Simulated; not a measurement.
**Offsets and T(E) for ZnSe/CdS**

Aim: the band alignment of ZnSe/CdS and what a thin layer of the second crystal passes. The lead is ZnSe zinc blende(111) and the layer set into it CdS zinc blende(111), on a common net of side 4.2 Å (+3.5 % and +0.0 % against typed lattice constants near PBE's). Layer spacings come from each crystal relaxed along the normal on that net, and the joins take bond lengths estimated from both crystals. The first steps treat the bulk crystals alone. PBEsol has lattice constants of its own, so the true strain differs.

Calculated with an electronic-structure code; PBEsol DFT, plane waves, PAW files, in the first sound run; inputs show where later runs differ.

**1. Starting point**

The structure is cubic, space group F-43m (No. 216). The conventional cell has a = 5.940 Å, b = 5.940 Å, c = 5.940 Å, α = 90.00°, β = 90.00°, γ = 90.00°. Nearest to Cd lie 4 S at 2.57 Å. S has 4 Cd at 2.57 Å nearest. Farther neighbours and most contacts between anions are not listed.

Coordinates:

```cif
data_structure
_symmetry_space_group_name_H-M 'F-43m'
_symmetry_Int_Tables_number 216
_cell_length_a 5.9399
_cell_length_b 5.9399
_cell_length_c 5.9399
_cell_angle_alpha 90.000
_cell_angle_beta 90.000
_cell_angle_gamma 90.000
_cell_volume 209.57
loop_
_atom_site_label
_atom_site_type_symbol
_atom_site_symmetry_multiplicity
_atom_site_Wyckoff_symbol
_atom_site_fract_x
_atom_site_fract_y
_atom_site_fract_z
_atom_site_occupancy
Cd1 Cd 4 a 0.00000 0.00000 0.00000 1
S1 S 4 c 0.25000 0.25000 0.25000 1
```

**2. Relaxing along the normal, strain -0.0001, crystal CdS zinc blende(111)**

The crystal is held to the common net and relaxed along the normal.

input.yaml

```yaml
crystal:
  lattice:
    - [4.2, 0.0, 0.0]
    - [-2.1, 3.6373066959, 0.0]
    - [0.0, 0.0, 10.288749211]
  atoms:
    - { symbol: Cd, position: [0.0, 0.0, 0.0] }
    - { symbol: S, position: [0.0, 0.0, 0.25] }
    - { symbol: Cd, position: [0.3333333333, 0.6666666667, 0.3333333333] }
    - { symbol: S, position: [0.3333333333, 0.6666666667, 0.5833333333] }
    - { symbol: Cd, position: [0.6666666667, 0.3333333333, 0.6666666667] }
    - { symbol: S, position: [0.6666666667, 0.3333333333, 0.9166666667] }
kpoints:
  mp_grid: { grid: [6, 6, 4] }
scf:
  occupations: { method: fixed }
  max_iter: 120
hamiltonian:
  xc: pbesol
output: {}
relax:
  f_tol: 0.01
  max_steps: 40
  cell: { fix: [a, b, angles] }
```

On the command line:

```sh
> dft run input.yaml --threads 4 --pin off --max-ram 10240MiB --backend cpu --events-out ev --progress --plain --runs-dir out
```

Numbers of over 12 decimals in the logs are rounded to 6 here.

The log of the run:

```text
Engine: dft, aarch64-unknown-linux-gnu
Pseudopotentials: kind: paw
Pseudopotential: Cd, paw, valence charge 20, recommended cutoff 420 eV (normal), Cd.paw
Pseudopotential: S, paw, valence charge 6, recommended cutoff 420 eV (normal), S.paw
Functional definition: PBEsol
  exchange = pbesol_x
  correlation = pbesol_c
Crystal: 6 atoms, lattice volume = 157.178 Å³
Basis set: ecut = 420 eV, 2981 PW (Γ), exchange–correlation on 60×60×144 points (8 copies of the dense FFT grid, shifted against one another)
Bands: 47, of which v1, the nominal top of the filled ones, is band 39 counted from 1 (38 counted from 0)
Symmetry: 18 space group operations
Space group: R3m (ITA 160), of the structure as read, at distance tolerance 5.4e-5 Å
k-points: 24 of 144 (time reversal used)
Non-local potential: Cd, projectors of the file, l = 0: 3, l = 1: 2, l = 2: 2, l = 3: 1
Non-local potential: S, projectors of the file, l = 0: 2, l = 1: 2, l = 2: 2
PAW form: soft (Blöchl's): semilocal exchange-correlation on the pseudo side does not see the compensation charge
PAW frozen core: Cd, regenerated for the run's functional, and the local potential with it (the file was generated under x = pbe(κ = 0.804, μ = 0.219515), c = pbe(β = 0.066725))
PAW frozen core: S, regenerated for the run's functional, and the local potential with it (the file was generated under x = pbe(κ = 0.804, μ = 0.219515), c = pbe(β = 0.066725))
PAW one-centre angular grid: Cd, 590 points (default); XC on 64 Gauss nodes
PAW one-centre angular grid: S, 110 points (default); XC on 64 Gauss nodes
Initial density: superposition of atomic densities (neutral atoms: chi_scale 0, normalization atom), corrected by the library's trained network
Initial wavefunctions: pseudopotential atomic-orbital guess
Functional: x = pbesol(κ = 0.804, μ = 0.123457), c = pbesol(β = 0.046)
SCF iter   1: F=—  HF=-27210.589929 eV  |F-HF|=—  |Δ(HF+E_count)|=         —  Δρ=5.24e-3  dr2=6.09e-2  ethr=1.77e-3  ⟨swp⟩=5.0  Hψ=3496  notcnv=0  defer=129
preconditioner: auto → Resta (q_TF=auto, 2.428 Å⁻¹)  ε∞=4.8  [insulator: Δε(μ)=0.817 eV  Ē_g=11.094 eV  n_scr=36 (ndim 8)  ℏωp=21.8 eV  f_vac=0.147  ε∞_Penn≈4.8]
SCF iter   2: F=—  HF=-27210.574488 eV  |F-HF|=—  |Δ(HF+E_count)|=   1.54e-2  Δρ=1.94e-3  dr2=9.84e-3  ethr=7.81e-5  ⟨swp⟩=2.6  Hψ=1852  notcnv=0  defer=137
SCF iter   3: F=—  HF=-27210.572102 eV  |F-HF|=—  |Δ(HF+E_count)|=   2.39e-3  Δρ=4.67e-4  dr2=4.21e-4  ethr=1.26e-5  ⟨swp⟩=2.0  Hψ=1733  notcnv=0  defer=113
automatic band count: iteration 3 solves 46 bands in place of 47: the levels show a gap, and the empty bands left out lie too high to hold charge; the band table lists the bands solved (type scf.n_extra_bands for more)
SCF iter   4: F=—  HF=-27210.572286 eV  |F-HF|=—  |Δ(HF+E_count)|=   1.85e-4  Δρ=1.85e-4  dr2=8.38e-5  ethr=5.39e-7  ⟨swp⟩=2.7  Hψ=1656  notcnv=0  defer=106
SCF iter   5: F=—  HF=-27210.572375 eV  |F-HF|=—  |Δ(HF+E_count)|=   8.84e-5  Δρ=5.53e-5  dr2=5.67e-6  ethr=1.07e-7  ⟨swp⟩=2.1  Hψ=1728  notcnv=0  defer=40
SCF iter   6: F=—  HF=-27210.572386 eV  |F-HF|=—  |Δ(HF+E_count)|=   1.14e-5  Δρ=1.46e-5  dr2=3.29e-7  ethr=7.27e-9  ⟨swp⟩=2.0  Hψ=1704  notcnv=0  defer=64
SCF iter   7: F=-27210.572387 eV  HF=-27210.572387 eV  |F-HF|=1.83e-8  |Δ(HF+E_count)|=   5.83e-7  Δρ=2.03e-6  dr2=5.05e-9  ethr=1.28e-10  ⟨swp⟩=4.0  Hψ=3720  notcnv=0
SCF 1 converged in 7 iterations: F = -27210.572387 eV  dr2 = 5.05e-9
  greatest PAW one-centre occupation: 1.000 electrons in one spin orbital (limit 2), on the Cd atom at site 4 (counted from 0), in its partial waves of l = 0
relax step   1: F+E_penalty+E_count = -27210.57238682 eV  Δ(F+E_penalty+E_count) = +0.000e0 eV  max|allowed force component| = 1.307e-3 eV/Å  Δτ_max = 0.0000 Å  P = -3.157 GPa  Ω = 157.178 Å³  fix = [a, b, alpha, beta, gamma]  reactions: a -3.148, b -3.148 GPa  (7 SCF iters, dr2 threshold 1.00e-7 eV, accepted)
Crystal: 6 atoms, lattice volume = 151.388 Å³
Basis set: ecut = 420 eV, 2895 PW (Γ), exchange–correlation on 60×60×144 points (8 copies of the dense FFT grid, shifted against one another)
Initial density: handed on by an earlier stage of this run
Initial wavefunctions: those handed on with the density
iter 1 solved again at ethr=5.56e-6 eV; its pass at ethr=3.10e-3 eV (dr2=4.34e-3 eV) is discarded
SCF iter   1: F=—  HF=-27210.631610 eV  |F-HF|=—  |Δ(HF+E_count)|=         —  Δρ=2.29e-3  dr2=4.99e-3  ethr=5.56e-6  ⟨swp⟩=3.0  Hψ=4919  notcnv=0  defer=64
automatic band count: iteration 1 solves 44 bands in place of 47: the levels show a gap, and the empty bands left out lie too high to hold charge; the band table lists the bands solved (type scf.n_extra_bands for more)
preconditioner: auto → Resta (q_TF=auto, 2.443 Å⁻¹)  ε∞=5.5  [insulator: Δε(μ)=0.900 eV  Ē_g=10.430 eV  n_scr=36 (ndim 8)  ℏωp=22.2 eV  f_vac=0.124  ε∞_Penn≈5.5]
SCF iter   2: F=—  HF=-27210.630818 eV  |F-HF|=—  |Δ(HF+E_count)|=   7.92e-4  Δρ=1.22e-3  dr2=1.59e-3  ethr=5.56e-6  ⟨swp⟩=2.0  Hψ=1224  notcnv=0  defer=59
SCF iter   3: F=—  HF=-27210.630660 eV  |F-HF|=—  |Δ(HF+E_count)|=   1.58e-4  Δρ=2.53e-4  dr2=1.32e-4  ethr=2.03e-6  ⟨swp⟩=2.0  Hψ=1678  notcnv=0  defer=56
SCF iter   4: F=—  HF=-27210.630655 eV  |F-HF|=—  |Δ(HF+E_count)|=   4.76e-6  Δρ=1.06e-4  dr2=1.88e-5  ethr=1.69e-7  ⟨swp⟩=2.0  Hψ=1632  notcnv=0  defer=25
SCF iter   5: F=—  HF=-27210.630664 eV  |F-HF|=—  |Δ(HF+E_count)|=   9.55e-6  Δρ=3.25e-5  dr2=1.26e-6  ethr=2.41e-8  ⟨swp⟩=2.0  Hψ=1608  notcnv=0  defer=25
SCF iter   6: F=-27210.630667 eV  HF=-27210.630666 eV  |F-HF|=2.17e-7  |Δ(HF+E_count)|=   1.93e-6  Δρ=7.27e-6  dr2=1.13e-7  ethr=7.69e-10  ⟨swp⟩=4.0  Hψ=3631  notcnv=0
SCF 2 converged in 6 iterations: F = -27210.630667 eV  dr2 = 1.13e-7
relax step   2: F+E_penalty+E_count = -27210.63066656 eV  Δ(F+E_penalty+E_count) = -5.828e-2 eV  max|allowed force component| = 3.907e-2 eV/Å  Δτ_max = 0.0236 Å  P = -1.277 GPa  Ω = 151.388 Å³  energy of the carried Pulay correction = +7.781e-4 eV  fix = [a, b, alpha, beta, gamma]  reactions: a -2.014, b -2.014 GPa  (6 SCF iters, dr2 threshold 6.00e-7 eV, accepted)
Crystal: 6 atoms, lattice volume = 151.442 Å³
iter 1 solved again at ethr=3.29e-8 eV; its pass at ethr=3.10e-3 eV (dr2=2.56e-5 eV) is discarded
SCF iter   1: F=—  HF=-27210.631126 eV  |F-HF|=—  |Δ(HF+E_count)|=         —  Δρ=1.87e-4  dr2=2.98e-5  ethr=3.29e-8  ⟨swp⟩=2.2  Hψ=3996  notcnv=0  defer=65
automatic band count: iteration 1 solves 44 bands in place of 47: the levels show a gap, and the empty bands left out lie too high to hold charge; the band table lists the bands solved (type scf.n_extra_bands for more)
preconditioner: auto → Resta (q_TF=auto, 2.443 Å⁻¹)  ε∞=5.5  [insulator: Δε(μ)=0.877 eV  Ē_g=10.429 eV  n_scr=36 (ndim 8)  ℏωp=22.2 eV  f_vac=0.126  ε∞_Penn≈5.5]
SCF iter   2: F=—  HF=-27210.631087 eV  |F-HF|=—  |Δ(HF+E_count)|=   3.96e-5  Δρ=9.72e-5  dr2=7.67e-6  ethr=3.29e-8  ⟨swp⟩=2.6  Hψ=1556  notcnv=0  defer=65
SCF iter   3: F=—  HF=-27210.631086 eV  |F-HF|=—  |Δ(HF+E_count)|=   1.16e-6  Δρ=1.41e-5  dr2=3.55e-7  ethr=9.83e-9  ⟨swp⟩=2.0  Hψ=1528  notcnv=0  defer=65
SCF iter   4: F=-27210.631086 eV  HF=-27210.631086 eV  |F-HF|=1.46e-9  |Δ(HF+E_count)|=   9.94e-8  Δρ=4.80e-6  dr2=3.53e-8  ethr=1.23e-10  ⟨swp⟩=4.0  Hψ=3591  notcnv=0
SCF 3 converged in 4 iterations: F = -27210.631086 eV  dr2 = 3.53e-8
relax step   3: F+E_penalty+E_count = -27210.63108582 eV  Δ(F+E_penalty+E_count) = -4.193e-4 eV  max|allowed force component| = 1.210e-2 eV/Å  Δτ_max = 0.0026 Å  P = -1.311 GPa  Ω = 151.442 Å³  energy of the carried Pulay correction = +7.708e-4 eV  fix = [a, b, alpha, beta, gamma]  reactions: a -1.978, b -1.978 GPa  (4 SCF iters, dr2 threshold 9.59e-8 eV, accepted)
[...]
relax step   4: F+E_penalty+E_count = -27210.63114919 eV  Δ(F+E_penalty+E_count) = -6.337e-5 eV  max|allowed force component| = 2.544e-4 eV/Å  Δτ_max = 0.0017 Å  P = -1.296 GPa  Ω = 151.384 Å³  energy of the carried Pulay correction = +7.787e-4 eV  fix = [a, b, alpha, beta, gamma]  reactions: a -1.942, b -1.942 GPa  (5 SCF iters, dr2 threshold 9.15e-9 eV, accepted)
Initial wavefunctions: pseudopotential atomic-orbital guess (no wavefunctions were taken with the density)
iter 1 solved again at ethr=1.05e-7 eV; its pass at ethr=3.10e-3 eV (dr2=8.19e-5 eV) is discarded
SCF iter   1: F=—  HF=-27210.630396 eV  |F-HF|=—  |Δ(HF+E_count)|=         —  Δρ=7.04e-5  dr2=1.20e-6  ethr=1.05e-7  ⟨swp⟩=3.0  Hψ=6381  notcnv=0  defer=137
preconditioner: auto → Resta (q_TF=auto, 2.443 Å⁻¹)  ε∞=4.9  [insulator: Δε(μ)=0.876 eV  Ē_g=11.274 eV  n_scr=36 (ndim 8)  ℏωp=22.2 eV  f_vac=0.126  ε∞_Penn≈4.9]
SCF iter   2: F=—  HF=-27210.630343 eV  |F-HF|=—  |Δ(HF+E_count)|=   5.33e-5  Δρ=3.38e-5  dr2=3.16e-7  ethr=1.54e-9  ⟨swp⟩=2.0  Hψ=1736  notcnv=0  defer=114
SCF iter   3: F=—  HF=-27210.630343 eV  |F-HF|=—  |Δ(HF+E_count)|=   2.97e-7  Δρ=8.13e-6  dr2=1.60e-8  ethr=4.06e-10  ⟨swp⟩=2.1  Hψ=1448  notcnv=0  defer=114
SCF iter   4: F=—  HF=-27210.630343 eV  |F-HF|=—  |Δ(HF+E_count)|=   1.63e-8  Δρ=6.38e-7  dr2=2.19e-10  ethr=2.05e-11  ⟨swp⟩=2.0  Hψ=1860  notcnv=0  defer=114
SCF iter   5: F=-27210.630343 eV  HF=-27210.630343 eV  |F-HF|=7.28e-12  |Δ(HF+E_count)|=  3.13e-10  Δρ=1.12e-7  dr2=1.87e-11  ethr=1.00e-12  ⟨swp⟩=4.0  Hψ=3585  notcnv=0
SCF 5 converged in 5 iterations: F = -27210.630343 eV  dr2 = 1.87e-11
relax step   5: F+E_penalty+E_count = -27210.63034312 eV  Δ(F+E_penalty+E_count) = +8.061e-4 eV  max|allowed force component| = 2.920e-4 eV/Å  Δτ_max = 0.0000 Å  P = -1.295 GPa  Ω = 151.384 Å³  fix = [a, b, alpha, beta, gamma]  reactions: a -1.941, b -1.941 GPa  stress off target by 4.21e-3 GPa on what of the cell is left free  SCF on the basis re-selected at this cell (its energy is not comparable with the rows above)  (5 SCF iters)
basis re-selected at this cell: Δ(F+E_penalty+E_count) = +8.061e-4 eV, ΔP = +0.001 GPa vs the last step (what re-selecting the basis moved, of the pressure what is left beyond the Pulay correction that the steps carried, after the strain that the cell walked since its last selection, with what the two solves' SCF thresholds leave and, on support functions, any second-order correction that the steps lacked; it is no m [...]
SCF converged after 5 iterations
Free energy (F): -27210.630343 eV
Harris-Foulkes:  -27210.630343 eV  (|F-HF|=7.28e-12)
Internal energy: -27210.630343 eV  (E = F + TS)
E sigma→0 (E₀):  -27210.630343 eV
Fermi energy:    6.645549 eV
--- Per-component energies (eV) ---
  E_band       = -1541.861445
  E_kinetic    = 1832.312540
  E_local      = -12112.703236  (includes V_loc(G=0)·N_el)
  E_nonlocal   = 196.354378
  E_hartree    = 5549.899205
  E_xc         = -812.896342
  E_vxc        = -922.785646  (∫ρ·V_xc dr)
  E_paw        = -13794.860673  (= ΣΔE_a)
  E_vpaw       = -1634.837852  (= ΣTr[D̂ρ^β])
  E_aug_tail   = 0.000043  (compensation charges beyond the density's cutoff)
  E_ewald      = -8069.947985
  E_core_change = 1.211727  (= ΣΔE_core)
  E_smearing   = -0.000000  (= −TS)
  E_closure    = 0.000000  (closes the sum)
  Σ components = -27210.630343   (vs F -27210.630343, Δ=0.00e0)
--- Forces (eV/Å), atoms counted from 1 ---
  atom   1  Cd    -0.00000000     0.00000000    -0.00029178
  atom   2  S      0.00000000    -0.00000000     0.00029216
  atom   3  Cd     0.00000000     0.00000000    -0.00029178
  atom   4  S      0.00000000    -0.00000000     0.00029216
  atom   5  Cd     0.00000000     0.00000000    -0.00029178
  atom   6  S      0.00000000    -0.00000000     0.00029216
  max |Σ_I F_I| component: 1.13e-6 eV/Å
--- Stress (GPa, compression-positive) ---
       -1.940734       0.000000      -0.000000
        0.000000      -1.940734      -0.000000
       -0.000000      -0.000000      -0.004213
  P = ⅓ Tr σ = -1.2952 GPa (-12.952 kbar)
--- Relaxed structure (4 steps of the walk, 4 accepted, 1 SCFs on fresh bases) ---
  F+E_penalty+E_count = -27210.63034312 eV   max|allowed force component| = 2.920e-4 eV/Å   (the final SCF, on the basis selected at the relaxed cell)
  cell:  # Å, volume = 151.3839 Å³
    - [4.200000, 0, 0]
    - [-2.100000, 3.637307, 0]
    - [0, 0, 9.909469]
  atoms:
    - { symbol: Cd, position: [-4.914848864253811e-19, 0, -0.00271068] }
    - { symbol: S, position: [4.914848864253811e-19, 0, 0.252711] }
    - { symbol: Cd, position: [0.333333, 0.666667, 0.330623] }
    - { symbol: S, position: [0.333333, 0.666667, 0.586044] }
    - { symbol: Cd, position: [0.666667, 0.333333, 0.663956] }
    - { symbol: S, position: [0.666667, 0.333333, 0.919377] }
```

Wall time 12 s (4 threads of Arm Neoverse V2, shared host); peak memory 0.5 GiB.

Step by step:

```csv
step,energy less that of the first step (eV),largest force component (eV/Å),pressure (GPa),volume (Å³)
1,0.0000,0.0013,-3.16,157.18
2,-0.0583,0.0391,-1.28,151.39
3,-0.0587,0.0121,-1.31,151.44
4,-0.0588,0.0003,-1.30,151.38
5*,-0.0580,0.0003,-1.30,151.38
```

Relaxation steps marked * repeat the geometry before them on a plane-wave basis chosen anew for their cell, so energy and pressure can jump there.

The run keeps the 18 symmetry operations that it works with, so distortions that break them were not tested.

```csv
cell as run,before,after,change
a (Å),4.200,4.200,+0.0 %
b (Å),4.200,4.200,+0.0 %
c (Å),10.289,9.909,-3.7 %
volume (Å³/atom),26.20,25.23,-3.7 %
```

The atoms that moved most (Å, as changes of fractional coordinates times the final cell):

```csv
atom,dx,dy,dz,length
S6,0.000,0.000,0.027,0.027
Cd1,0.000,0.000,-0.027,0.027
Cd3,0.000,0.000,-0.027,0.027
S2,0.000,0.000,0.027,0.027
Cd5,0.000,0.000,-0.027,0.027
S4,0.000,0.000,0.027,0.027
```

The relaxed structure:

```xyz
6
Lattice="4.2000 0.0000 0.0000 -2.1000 3.6373 0.0000 0.0000 0.0000 9.9095" Properties=species:S:1:pos:R:3 pbc="T T T"
Cd    0.0000    0.0000   -0.0269
S     0.0000    0.0000    2.5042
Cd    0.0000    2.4249    3.2763
S     0.0000    2.4249    5.8074
Cd    2.1000    1.2124    6.5795
S     2.1000    1.2124    9.1105
```

Numbers from this step:

```yaml
free_energy: -27210.6303 eV
fermi_energy: 6.646 eV
pressure: -1.295 GPa
```

The relaxation ends with a largest force component of 2.9e-4 eV/Å.

**3. Band edges, strain -0.0001, crystal CdS zinc blende(111)**

The band edges of this cell are searched, off the mesh as well.

input.yaml

```yaml
crystal:
  lattice:
    - [4.2, 0.0, 0.0]
    - [-2.1, 3.6373066959, 0.0]
    - [0.0, 0.0, 9.9094691574]
  atoms:
    - { symbol: Cd, position: [0.0, 0.0, -0.0027106778] }
    - { symbol: S, position: [0.0, 0.0, 0.2527106778] }
    - { symbol: Cd, position: [0.3333333333, 0.6666666667, 0.3306226555] }
    - { symbol: S, position: [0.3333333333, 0.6666666667, 0.5860440112] }
    - { symbol: Cd, position: [0.6666666667, 0.3333333333, 0.6639559888] }
    - { symbol: S, position: [0.6666666667, 0.3333333333, 0.9193773445] }
kpoints:
  mp_grid: { grid: [8, 8, 4] }
  band_path: { path: [VBM, CBM], npoints: 24 }
scf:
  occupations: { method: fixed }
  max_iter: 120
hamiltonian:
  xc: pbesol
output:
  eigenvalues: true
checkpoint:
  write: CdS.run
  compress: false
  write_wavefunctions: false
```

The log of the run:

```text
[...]
Crystal: 6 atoms, lattice volume = 151.384 Å³
Basis set: ecut = 420 eV, 2895 PW (Γ)
Bands: 47, of which v1, the nominal top of the filled ones, is band 39 counted from 1 (38 counted from 0)
Symmetry: 18 space group operations
[...]
k-points: 35 of 256 (time reversal used)
[...]
SCF iter   1: F=—  HF=-27210.650595 eV  |F-HF|=—  |Δ(HF+E_count)|=         —  Δρ=5.30e-3  dr2=5.86e-2  ethr=1.77e-3  ⟨swp⟩=5.0  Hψ=5106  notcnv=0  defer=195
[...]
SCF iter   7: F=-27210.633724 eV  HF=-27210.633724 eV  |F-HF|=1.54e-8  |Δ(HF+E_count)|=   5.41e-7  Δρ=1.94e-6  dr2=4.44e-9  ethr=1.28e-10  ⟨swp⟩=9.3  Hψ=5770  notcnv=0
SCF 1 converged in 7 iterations: F = -27210.633724 eV  dr2 = 4.44e-9
[...]
NSCF: frozen V_eff on 34 k-points
[...]
SCF converged after 7 iterations
Free energy (F): -27210.633724 eV
[...]
Internal energy: -27210.633724 eV  (E = F + TS)
E sigma→0 (E₀):  -27210.633724 eV
Fermi energy:    6.644758 eV
[...]
--- Band table (eV; the first three rows and the last of 35) ---
  k-point 0: bands = [... 35 lower, 5.9240, 6.5221, 6.5221, 6.6448, 7.5211, 9.2345, 9.2345, 12.8491, ... 4 higher]
  k-point 1: bands = [... 35 lower, 6.1101, 6.1101, 6.4629, 6.4629, 8.0291, 9.1002, 9.2283, 12.8033, ... 4 higher]
  k-point 2: bands = [... 35 lower, 6.3081, 6.3081, 6.3081, 6.3081, 8.6816, 8.6816, 9.2128, 12.7815, ... 4 higher]
  k-point 34: bands = [... 35 lower, 4.6337, 4.9512, 4.9512, 5.4519, 10.8875, 11.5446, 11.5446, 11.8480, ... 4 higher]
```

Run time: 15 s. Hardware: 4 threads; peak memory 0.5 GiB; 58 s of CPU time.

This step gave:

| Item | Value |
| --- | --- |
| free energy | -27210.6337 eV |
| Fermi energy | 6.645 eV |
| gap on the k-mesh | 0.8763 eV |
| gap on path | 0.8763 eV, by band count; negative where bands overlap |
| edge places on path | 0, 0 1/A along the path |

Levels at VBM (eV): -7.75, -7.75, -7.72, -7.65, -7.65, -7.65, -7.65, -7.28, -7.28, -7.26, -7.26, -7.26, -7.26, -7.26, -7.26, -3.35, -3.35, -0.72, -0.72, -0.72, -0.72, -0.12, -0.12, 0.00, 0.88, 2.59, 2.59, 6.20, 6.20, 6.58, 6.58, 6.68.

The searched edges give 0.876 eV, as on the mesh.

(Continued in part 2 of 4.)

[Logs are printed without paths, hosts, clocks, repeated set-up lines and the standing remarks that a program may print on its own settings, such as how far it seeks lower states.]

[Hosts, paths, dates, database ids (printed as entryN), source tags and the programs' standing remarks are cut or masked in the printed files.]
